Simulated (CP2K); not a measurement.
Consider benzothiophene at its PBE geometry (Å).

```xyz
15

C    -1.8191   -0.9177   -0.3308
C    -2.1254    0.4552   -0.2398
C    -1.1254    1.3977   -0.0149
C     0.1953    0.9466    0.1168
S     1.6160    1.9114    0.3999
C     2.6288    0.5033    0.3989
C     1.9350   -0.6565    0.1946
C     0.5260   -0.4358    0.0282
C    -0.5099   -1.3658   -0.2002
H    -2.6208   -1.6344   -0.5077
H    -3.1584    0.7858   -0.3459
H    -1.3649    2.4582    0.0555
H     3.6976    0.6191    0.5538
H     2.4042   -1.6378    0.1634
H    -0.2791   -2.4292   -0.2718
```

Method: CP2K XAS_TDP, all-electron GAPW, PBEh(45%), aug-cc-pVDZ, TDA, no relativity.

**Question.** Predict the bright core excitations at the C K edge.

Leading lines: C1 281.52 eV, C2 281.42 eV, C3 281.44 eV, C4 282.28 eV, C6 281.78 eV and C7 281.51 eV. The leading line of an atom is its first one with 35 % of the strongest within 2.5 eV of its lowest line over the strength cut. 

The first six lines of each atom computed with a strength over 0.0015:

| atom | energy (eV) | states | strength, one atom |
| --- | --- | --- | --- |
| C1 (bonded to 2 C and H) | 281.52 | 1 | 0.0513 |
|  | 284.22 | 1 | 0.0106 |
|  | 285.35 | 1 | 0.0027 |
|  | 286.01 | 2 | 0.0062 |
|  | 286.95 | 1 | 0.0081 |
|  | 288.58 | 1 | 0.0042 |
| C2 (bonded to 2 C and H) | 281.42 | 1 | 0.0502 |
|  | 284.26 | 1 | 0.0106 |
|  | 285.42 | 1 | 0.0019 |
|  | 285.48 | 1 | 0.0042 |
|  | 286.75 | 1 | 0.0016 |
|  | 286.92 | 1 | 0.0022 |
| C3 (bonded to 2 C and H) | 281.44 | 1 | 0.0503 |
|  | 284.33 | 1 | 0.0119 |
|  | 286.02 | 1 | 0.0023 |
|  | 286.22 | 2 | 0.0061 |
|  | 286.67 | 1 | 0.0022 |
|  | 287.33 | 1 | 0.0025 |
| C4 (bonded to 2 C and S) | 282.28 | 1 | 0.0532 |
|  | 284.31 | 1 | 0.0345 |
|  | 286.20 | 1 | 0.0016 |
|  | 286.41 | 1 | 0.0041 |
|  | 287.82 | 1 | 0.0030 |
|  | 288.18 | 1 | 0.0021 |
| C6 (bonded to C, S and H) | 281.78 | 1 | 0.0515 |
|  | 284.38 | 1 | 0.0318 |
|  | 285.09 | 1 | 0.0135 |
|  | 286.04 | 1 | 0.0049 |
|  | 286.23 | 1 | 0.0019 |
|  | 286.90 | 1 | 0.0023 |
| C7 (bonded to 2 C and H) | 281.51 | 1 | 0.0444 |
|  | 284.22 | 1 | 0.0086 |
|  | 284.39 | 2 | 0.0114 |
|  | 284.86 | 1 | 0.0042 |
|  | 285.45 | 1 | 0.0027 |
|  | 286.08 | 1 | 0.0043 |

Lines are vertical, at one geometry, with no vibrational structure. Without a correction of the core level, line positions, and the gaps between valence and Rydberg lines, follow the share of exact exchange. At this level such K lines come out 3 to 6 eV under measured ones. These values hold no scalar relativity, about 0.1 eV for C 1s. Rydberg lines, and the discretised continuum above threshold, depend on the basis and the box.

Run time: 2.7 min on 2 threads of Arm Neoverse V2, shared host (CP2K, core-level spectrum, PBEh(45%), all-electron, C8H6S, 15 atoms, basis aug-cc-pVDZ).

[Banner, clock and machine lines of the logs are left out without a mark of their own.]

[Logs are printed without paths, hosts, clocks, repeated set-up lines and the standing remarks that a program may print on its own settings, such as how far it seeks lower states.]

[Hosts, paths, dates, database ids (printed as entryN), source tags and the programs' standing remarks are cut or masked in the printed files.]
